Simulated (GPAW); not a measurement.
# 1T-NiTe2 monolayer: work function by functional and basis

Wanted: work functions and dipole of 1T-NiTe2 monolayer, with the cost of each level.

Method: GPAW, PAW setups; layer in a repeated cell with vacuum, relaxation of atoms and in-plane cell, in the first sound run; inputs show where later runs differ, in GPAW 26.7.0.

### Step 1. Set-up

The cell holds 3 atoms: 2 Te and 1 Ni. Its edges and angles: a = 3.780 Å, b = 3.780 Å, c = 20.504 Å, α = 90.0°, β = 90.0°, γ = 120.0°. Vacuum lies along c.

### Step 2. Relaxation

Forces are removed first; all later runs use this geometry.

The input, run.py:

```python
import json
import numpy as np
from ase import Atoms
from ase.filters import FrechetCellFilter
from ase.optimize import BFGS
from gpaw import GPAW, PW

slab = Atoms(
    ['Te', 'Ni', 'Te'],
    positions=[
        [1.89000, 1.09119, 9.00000],
        [0.00000, 0.00000, 10.25198],
        [-0.00000, 2.18238, 11.50396]],
    cell=[[3.78, 0.0, 0.0], [-1.89, 3.27358, 0.0], [0.0, 0.0, 20.504]],
    pbc=[True, True, True])

slab.calc = GPAW(mode=PW(600), xc='PBE', kpts={'size': (9, 9, 1), 'gamma': True},
                 occupations={'name': 'fermi-dirac', 'width': 0.05}, nbands='160%',
                 convergence={'density': 1e-05}, maxiter=200,
                 symmetry={'tolerance': 1e-3}, txt='slab.txt')
result = {}
# The in-plane cell is free; stress needs a cell that repeats along all three vectors
path = []
opt = BFGS(FrechetCellFilter(slab, mask=[1, 1, 0, 0, 0, 1]), maxstep=0.2)
opt.attach(lambda: path.append((slab.get_potential_energy(), slab.positions.tolist(), slab.get_forces().tolist())))
result['relaxed'] = bool(opt.run(fmax=0.02, steps=45))
result['path'] = path
result['cell'] = slab.cell.tolist()
print('in-plane lattice', slab.cell.cellpar().round(4)[[0, 1, 5]])
energy = slab.get_potential_energy()
fermi = slab.calc.get_fermi_level()
v = slab.calc.get_electrostatic_potential().mean((0, 1)) - fermi
n = slab.calc.get_pseudo_density().mean((0, 1))
L = slab.cell[2, 2]
z = np.arange(len(v)) * L / len(v)
low, high = slab.positions[:, 2].min(), slab.positions[:, 2].max()
below, above = np.interp([low - 6.8, high + 6.8], z, v)
slopes = [np.interp(x, z, np.gradient(v, z)) for x in (low - 6.8, high + 6.8)]
eps = np.array([[slab.calc.get_eigenvalues(k, s) for k in range(len(slab.calc.get_ibz_k_points()))]
                for s in range(slab.calc.get_number_of_spins())]) - fermi
top, bottom = eps[eps < 0].max(), eps[eps > 0].min()
dipole = slab.get_dipole_moment()[2]
print(f'energy {energy:.4f} eV, Fermi level {fermi:.4f} eV, dipole {dipole:.5f} e A')
print(f'potential 6.8 A off the faces, from the Fermi level: lower {below:.4f} eV, upper {above:.4f} eV')
print(f'slope of the potential there: lower {slopes[0]:.5f}, upper {slopes[1]:.5f} eV/A')
print(f'nearest levels on the mesh: {top:.4f} and {bottom:.4f} eV')
print('magnetic moment', round(slab.get_magnetic_moment(), 3))
result.update(energy=energy, fermi=fermi, dipole=dipole, below=below, above=above, slopes=slopes, edges=[top, bottom],
              z=z.tolist(), v=v.tolist(), n=n.tolist(), positions=slab.positions.tolist(),
              forces=slab.get_forces(apply_constraint=False).tolist(), moments=slab.get_magnetic_moments().tolist())
json.dump(result, open('result.json', 'w'))
```

Started as:

```console
> OMP_NUM_THREADS=1 OPENBLAS_NUM_THREADS=1 python run.py
```

The program printed:

```text
Step          Energy          fmax
BFGS:    0      -14.098584        1.012054
BFGS:    1      -14.139088        0.769839
BFGS:    2      -14.192758        0.146880
BFGS:    3      -14.193898        0.089288
BFGS:    4      -14.194512        0.108501
BFGS:    5      -14.195993        0.122519
BFGS:    6      -14.197825        0.106552
BFGS:    7      -14.200477        0.065395
BFGS:    8      -14.185823        0.197049
BFGS:    9      -14.201590        0.037155
BFGS:   10      -14.202151        0.019208
in-plane lattice [  3.7636   3.7636 120.    ]
energy -14.1940 eV, Fermi level -1.1286 eV, dipole -0.00103 e A
potential 6.8 A off the faces, from the Fermi level: lower 4.4643 eV, upper 4.4655 eV
slope of the potential there: lower -0.00020, upper -0.00041 eV/A
nearest levels on the mesh: -0.0531 and 0.0694 eV
magnetic moment 0.0
```

The job ended after 5.9 min (1 thread of Intel Xeon Platinum 8559C (Emerald Rapids), shared host; peak memory 0.45 GiB).

This run has no spin polarisation, although Ni can carry a moment.

Numbers from this step:

- dipole along the normal: -0.001035 e·Å
- levels nearest the Fermi level on the mesh: -0.05312, 0.06936 eV from the Fermi level

Electrostatic potential energy of an electron (without an applied field's), less the Fermi level, planar mean against z:

```tsv
z (Å)	electrostatic potential energy of an electron (without an applied field's), less the Fermi level, planar mean (eV)
0.0	4.46
0.5	4.46
1.0	4.46
1.5	4.46
2.0	4.46
2.5	4.46
3.0	4.46
3.5	4.46
4.0	4.46
4.5	4.46
5.0	4.46
5.5	4.46
6.0	4.44
6.5	4.37
7.0	4.10
7.5	3.10
8.0	-0.609
8.5	-11.4
9.0	-17.5
9.5	-7.53
10.0	-7.10
10.5	-7.13
11.0	-7.48
11.5	-17.5
12.0	-11.5
12.5	-0.655
13.0	3.09
13.5	4.10
14.0	4.37
14.5	4.44
15.0	4.46
15.5	4.46
16.0	4.47
16.5	4.47
17.0	4.47
17.5	4.47
18.0	4.47
18.5	4.47
19.0	4.47
19.5	4.47
20.0	4.46
```

The pseudo valence density, planar mean by z:

z (Å), pseudo valence density, planar mean (e/Å³) and a bar:
```
      5.0       0.00 
      5.5       0.00 
      6.0       0.00 
      6.5       0.00 
      7.0       0.01 
      7.5       0.05 #
      8.0       0.17 ####
      8.5       0.24 ######
      9.0       0.16 ####
      9.5       0.40 ##########
     10.0       1.24 ##############################
     10.5       1.25 ##############################
     11.0       0.40 ##########
     11.5       0.16 ####
     12.0       0.24 ######
     12.5       0.17 ####
     13.0       0.05 #
     13.5       0.01 
     14.0       0.00 
     14.5       0.00 
     15.0       0.00 
     15.5       0.00
```

The relaxation lowered the energy of the cell by 0.100 eV (energies extrapolated to zero smearing; the optimiser's log prints free energies). The largest force left on a free atom is 0.011 eV/Å.

### Step 3. Plane waves, PBE

The work function is the vacuum plateau of the electrostatic potential less the Fermi level; a dipole layer lets the two faces have plateaus of their own.

This step: GPAW, PAW setups; slab in vacuum (GPAW 26.7.0).

The cell differs from the one that the last finished run ended in (c 20.504 → 20.752 Å).

run.py, as its differences from that of step 2:

```diff
@@ -3,4 +3,2 @@
 from ase import Atoms
-from ase.filters import FrechetCellFilter
-from ase.optimize import BFGS
 from gpaw import GPAW, PW
@@ -10,21 +8,14 @@
     positions=[
-        [1.89000, 1.09119, 9.00000],
-        [0.00000, 0.00000, 10.25198],
-        [-0.00000, 2.18238, 11.50396]],
-    cell=[[3.78, 0.0, 0.0], [-1.89, 3.27358, 0.0], [0.0, 0.0, 20.504]],
-    pbc=[True, True, True])
+        [1.88181, 1.08646, 9.00000],
+        [0.00000, -0.00000, 10.37575],
+        [-0.00000, 2.17292, 11.75151]],
+    cell=[[3.76362, -0.0, 0.0], [-1.88181, 3.25939, 0.0], [0.0, 0.0, 20.7515]],
+    pbc=[True, True, False])
 
-slab.calc = GPAW(mode=PW(600), xc='PBE', kpts={'size': (9, 9, 1), 'gamma': True},
+slab.calc = GPAW(mode=PW(400), xc='PBE', kpts={'size': (9, 9, 1), 'gamma': True},
                  occupations={'name': 'fermi-dirac', 'width': 0.05}, nbands='160%',
                  convergence={'density': 1e-05}, maxiter=200,
+                 poissonsolver={'dipolelayer': 'xy'},
                  symmetry={'tolerance': 1e-3}, txt='slab.txt')
 result = {}
-# The in-plane cell is free; stress needs a cell that repeats along all three vectors
-path = []
-opt = BFGS(FrechetCellFilter(slab, mask=[1, 1, 0, 0, 0, 1]), maxstep=0.2)
-opt.attach(lambda: path.append((slab.get_potential_energy(), slab.positions.tolist(), slab.get_forces().tolist())))
-result['relaxed'] = bool(opt.run(fmax=0.02, steps=45))
-result['path'] = path
-result['cell'] = slab.cell.tolist()
-print('in-plane lattice', slab.cell.cellpar().round(4)[[0, 1, 5]])
 energy = slab.get_potential_energy()
```

The program printed:

```text
energy -14.1340 eV, Fermi level -1.1668 eV, dipole -0.00049 e A
potential 6.8 A off the faces, from the Fermi level: lower 4.4646 eV, upper 4.4634 eV
slope of the potential there: lower 0.00009, upper -0.00009 eV/A
nearest levels on the mesh: -0.0531 and 0.0694 eV
magnetic moment 0.0
```

Run time: 22 s. Hardware: 1 thread; peak memory 0.21 GiB.

Numbers from this step:

| Quantity | Value |
| --- | --- |
| dipole along the normal | -4.93e-4 e·Å |
| levels nearest the Fermi level on the mesh | -0.05306, 0.06943 eV from the Fermi level |
| upper work function | 4.463 eV |
| lower work function | 4.465 eV |

Electrostatic potential energy of an electron (without an applied field's), less the Fermi level, planar mean against z:

z (Å), electrostatic potential energy of an electron (without an applied field's), less the Fermi level, planar mean (eV) and a bar from the least value:
```
      0.0        4.5 ##############################
      0.5        4.5 ##############################
      1.0        4.5 ##############################
      1.5        4.5 ##############################
      2.0        4.5 ##############################
      2.5        4.5 ##############################
      3.0        4.5 ##############################
      3.5        4.5 ##############################
      4.0        4.5 ##############################
      4.5        4.5 ##############################
      5.0        4.5 ##############################
      5.5        4.5 ##############################
      6.0        4.4 ##############################
      6.5        4.4 ##############################
      7.0        4.2 ##############################
      7.5        3.5 #############################
      8.0        0.8 #########################
      8.5       -8.0 ##############
      9.0      -18.2 
      9.5       -9.7 ###########
     10.0       -6.4 ################
     10.5       -7.9 ##############
     11.0       -6.3 ################
     11.5      -15.3 ####
     12.0      -14.8 #####
     12.5       -2.6 #####################
     13.0        2.5 ###########################
     13.5        4.0 #############################
     14.0        4.3 ##############################
     14.5        4.4 ##############################
     15.0        4.5 ##############################
     15.5        4.5 ##############################
     16.0        4.5 ##############################
     16.5        4.5 ##############################
     17.0        4.5 ##############################
     17.5        4.5 ##############################
     18.0        4.5 ##############################
     18.5        4.5 ##############################
     19.0        4.5 ##############################
     19.5        4.5 ##############################
     20.0        4.5 ##############################
     20.5        4.5 ##############################
```

The pseudo valence density, planar mean oscillates, so the rows of the table below give means over windows of 1 Å about each position, cut where the curve ends. Its maxima inside the range that stand out by 2 % of the span (Å: e/Å³): 8.4: 0.261, 10.4: 1.79, 12.3: 0.261. Its minima: 9.1: 0.124, 11.7: 0.124.

Table of pseudo valence density, planar mean by z; means over each step:

```tsv
z (Å)	pseudo valence density, planar mean (e/Å³)
5	7.7e-5
6	9.7e-4
7	0.0142
8	0.142
9	0.209
10	0.970
11	0.652
12	0.195
13	0.0907
14	0.00733
15	5.1e-4
16	4.1e-5
```

The potential is flat to 8.5e-5 eV/Å where it is read, so the vacuum is wide enough.

### Step 4. Self-consistent run: xc = "revPBE"

The same geometry under revPBE, to see how far the functional moves the levels against the vacuum.

run.py, as its differences from that of step 3:

```diff
@@ -14,3 +14,3 @@
 
-slab.calc = GPAW(mode=PW(400), xc='PBE', kpts={'size': (9, 9, 1), 'gamma': True},
+slab.calc = GPAW(mode=PW(400), xc='revPBE', kpts={'size': (9, 9, 1), 'gamma': True},
                  occupations={'name': 'fermi-dirac', 'width': 0.05}, nbands='160%',
```

The program printed:

```text
energy -13.1686 eV, Fermi level -1.0651 eV, dipole -0.00049 e A
potential 6.8 A off the faces, from the Fermi level: lower 4.3555 eV, upper 4.3542 eV
slope of the potential there: lower 0.00008, upper -0.00008 eV/A
nearest levels on the mesh: -0.0496 and 0.0699 eV
magnetic moment 0.0
```

Elapsed: 23 s, on 1 thread; peak memory 0.21 GiB.

This step gave:

```
dipole along the normal                    : -4.91e-4 e·Å
levels nearest the Fermi level on the mesh : -0.04960, 0.06992 eV from the Fermi level
upper work function                        : 4.354 eV
lower work function                        : 4.355 eV
```

Table of electrostatic potential energy of an electron (without an applied field's), less the Fermi level, planar mean by z:

z (Å), electrostatic potential energy of an electron (without an applied field's), less the Fermi level, planar mean (eV) and a bar from the least value:
```
      0.0        4.4 ##############################
      0.5        4.4 ##############################
      1.0        4.4 ##############################
      1.5        4.4 ##############################
      2.0        4.4 ##############################
      2.5        4.4 ##############################
      3.0        4.4 ##############################
      3.5        4.4 ##############################
      4.0        4.4 ##############################
      4.5        4.4 ##############################
      5.0        4.4 ##############################
      5.5        4.3 ##############################
      6.0        4.3 ##############################
      6.5        4.3 ##############################
      7.0        4.1 ##############################
      7.5        3.4 #############################
      8.0        0.7 #########################
      8.5       -8.1 ##############
      9.0      -18.3 
      9.5       -9.7 ###########
     10.0       -6.4 ################
     10.5       -7.9 ##############
     11.0       -6.4 ################
     11.5      -15.4 ####
     12.0      -14.9 #####
     12.5       -2.6 #####################
     13.0        2.5 ###########################
     13.5        3.9 #############################
     14.0        4.2 ##############################
     14.5        4.3 ##############################
     15.0        4.3 ##############################
     15.5        4.4 ##############################
     16.0        4.4 ##############################
     16.5        4.4 ##############################
     17.0        4.4 ##############################
     17.5        4.4 ##############################
     18.0        4.4 ##############################
     18.5        4.4 ##############################
     19.0        4.4 ##############################
     19.5        4.4 ##############################
     20.0        4.4 ##############################
     20.5        4.4 ##############################
```

The pseudo valence density, planar mean oscillates, so the rows of the table below give means over windows of 1 Å about each position, cut where the curve ends. Its maxima inside the range that stand out by 2 % of the span (Å: e/Å³): 8.4: 0.261, 10.4: 1.79, 12.3: 0.261. Its minima: 9.1: 0.125, 11.7: 0.125.

Table of pseudo valence density, planar mean by z; means over each step:

z (Å), pseudo valence density, planar mean (e/Å³) and a bar:
```
        5       0.00 
        6       0.00 
        7       0.01 
        8       0.14 ####
        9       0.21 ######
       10       0.97 ##############################
       11       0.65 ####################
       12       0.20 ######
       13       0.09 ###
       14       0.01 
       15       0.00 
       16       0.00
```

Force by atom:

```tsv
atom	x (eV/Å)	y (eV/Å)	z (eV/Å)	size
Te1	0.000	0.000	-0.168	0.168
Ni2	0.000	0.000	0.000	0.000
Te3	0.000	0.000	0.168	0.168
```

The upper face's work function is 4.354 eV, against 4.463 eV in the first plane-wave PBE run at this geometry.

### Step 5. Self-consistent run: xc = "LDA"

The same geometry under LDA, to see how far the functional moves the levels against the vacuum.

run.py, as its differences from that of step 4:

```diff
@@ -14,3 +14,3 @@
 
-slab.calc = GPAW(mode=PW(400), xc='revPBE', kpts={'size': (9, 9, 1), 'gamma': True},
+slab.calc = GPAW(mode=PW(400), xc='LDA', kpts={'size': (9, 9, 1), 'gamma': True},
                  occupations={'name': 'fermi-dirac', 'width': 0.05}, nbands='160%',
```

The program printed:

```text
energy -16.4353 eV, Fermi level -1.4634 eV, dipole -0.00050 e A
potential 6.8 A off the faces, from the Fermi level: lower 4.7399 eV, upper 4.7386 eV
slope of the potential there: lower 0.00009, upper -0.00009 eV/A
nearest levels on the mesh: -0.0578 and 0.0688 eV
magnetic moment 0.0
```

Run time: 21 s. Hardware: 1 thread; peak memory 0.2 GiB.

This step gave:

* dipole along the normal: -5.02e-4 e·Å
* levels nearest the Fermi level on the mesh: -0.05776, 0.06883 eV from the Fermi level
* upper work function: 4.739 eV
* lower work function: 4.740 eV

The upper face's work function is 4.739 eV, against 4.463 eV in the first plane-wave PBE run at this geometry.

### Step 6. Self-consistent run: xc = "RPBE"

The same geometry under RPBE, to see how far the functional moves the levels against the vacuum.

run.py, as its differences from that of step 5:

```diff
@@ -14,3 +14,3 @@
 
-slab.calc = GPAW(mode=PW(400), xc='LDA', kpts={'size': (9, 9, 1), 'gamma': True},
+slab.calc = GPAW(mode=PW(400), xc='RPBE', kpts={'size': (9, 9, 1), 'gamma': True},
                  occupations={'name': 'fermi-dirac', 'width': 0.05}, nbands='160%',
```

The program printed:

```text
energy -12.9976 eV, Fermi level -1.0539 eV, dipole -0.00049 e A
potential 6.8 A off the faces, from the Fermi level: lower 4.3530 eV, upper 4.3518 eV
slope of the potential there: lower 0.00008, upper -0.00008 eV/A
nearest levels on the mesh: -0.0486 and 0.0707 eV
magnetic moment 0.0
```

Run time: 23 s. Hardware: 1 thread; peak memory 0.21 GiB.

This step gave:

```
dipole along the normal                    : -4.90e-4 e·Å
levels nearest the Fermi level on the mesh : -0.04857, 0.07073 eV from the Fermi level
upper work function                        : 4.352 eV
lower work function                        : 4.353 eV
```

The upper face's work function is 4.352 eV, against 4.463 eV in the first plane-wave PBE run at this geometry.

### Step 7. OptPBE vdW: xc = "optPBE-vdW"

The same geometry under optPBE-vdW, to see how far the functional moves the levels against the vacuum (the van der Waals functionals take revPBE setups).

run.py, as its differences from that of step 6:

```diff
@@ -14,3 +14,3 @@
 
-slab.calc = GPAW(mode=PW(400), xc='RPBE', kpts={'size': (9, 9, 1), 'gamma': True},
+slab.calc = GPAW(mode=PW(400), xc='optPBE-vdW', kpts={'size': (9, 9, 1), 'gamma': True},
                  occupations={'name': 'fermi-dirac', 'width': 0.05}, nbands='160%',
```

The program printed:

```text
energy -54.4593 eV, Fermi level -1.3383 eV, dipole -0.00049 e A
potential 6.8 A off the faces, from the Fermi level: lower 4.6972 eV, upper 4.6959 eV
slope of the potential there: lower 0.00008, upper -0.00008 eV/A
nearest levels on the mesh: -0.0499 and 0.0722 eV
magnetic moment 0.0
```

The job ended after 35 s (1 thread; peak memory 0.36 GiB).

This step gave:

* dipole along the normal: -4.91e-4 e·Å
* levels nearest the Fermi level on the mesh: -0.04994, 0.07216 eV from the Fermi level
* upper work function: 4.696 eV
* lower work function: 4.697 eV

The electrostatic potential energy of an electron (without an applied field's), less the Fermi level, planar mean by z:

```tsv
z (Å)	electrostatic potential energy of an electron (without an applied field's), less the Fermi level, planar mean (eV)
0.0	4.70
0.5	4.70
1.0	4.70
1.5	4.70
2.0	4.70
2.5	4.70
3.0	4.70
3.5	4.70
4.0	4.70
4.5	4.70
5.0	4.70
5.5	4.69
6.0	4.67
6.5	4.61
7.0	4.39
7.5	3.62
8.0	0.886
8.5	-7.97
9.0	-18.2
9.5	-9.67
10.0	-6.36
10.5	-7.87
11.0	-6.30
11.5	-15.3
12.0	-14.8
12.5	-2.49
13.0	2.66
13.5	4.13
14.0	4.53
14.5	4.65
15.0	4.68
15.5	4.69
16.0	4.69
16.5	4.70
17.0	4.70
17.5	4.70
18.0	4.70
18.5	4.70
19.0	4.70
19.5	4.70
20.0	4.70
20.5	4.70
```

The upper face's work function is 4.696 eV, against 4.463 eV in the first plane-wave PBE run at this geometry.

(Continued in part 2 of 2.)

[Logs are printed without paths, hosts, clocks, repeated set-up lines and the standing remarks that a program may print on its own settings, such as how far it seeks lower states.]

[Hosts, paths, dates, database ids (printed as entryN), source tags and the programs' standing remarks are cut or masked in the printed files.]
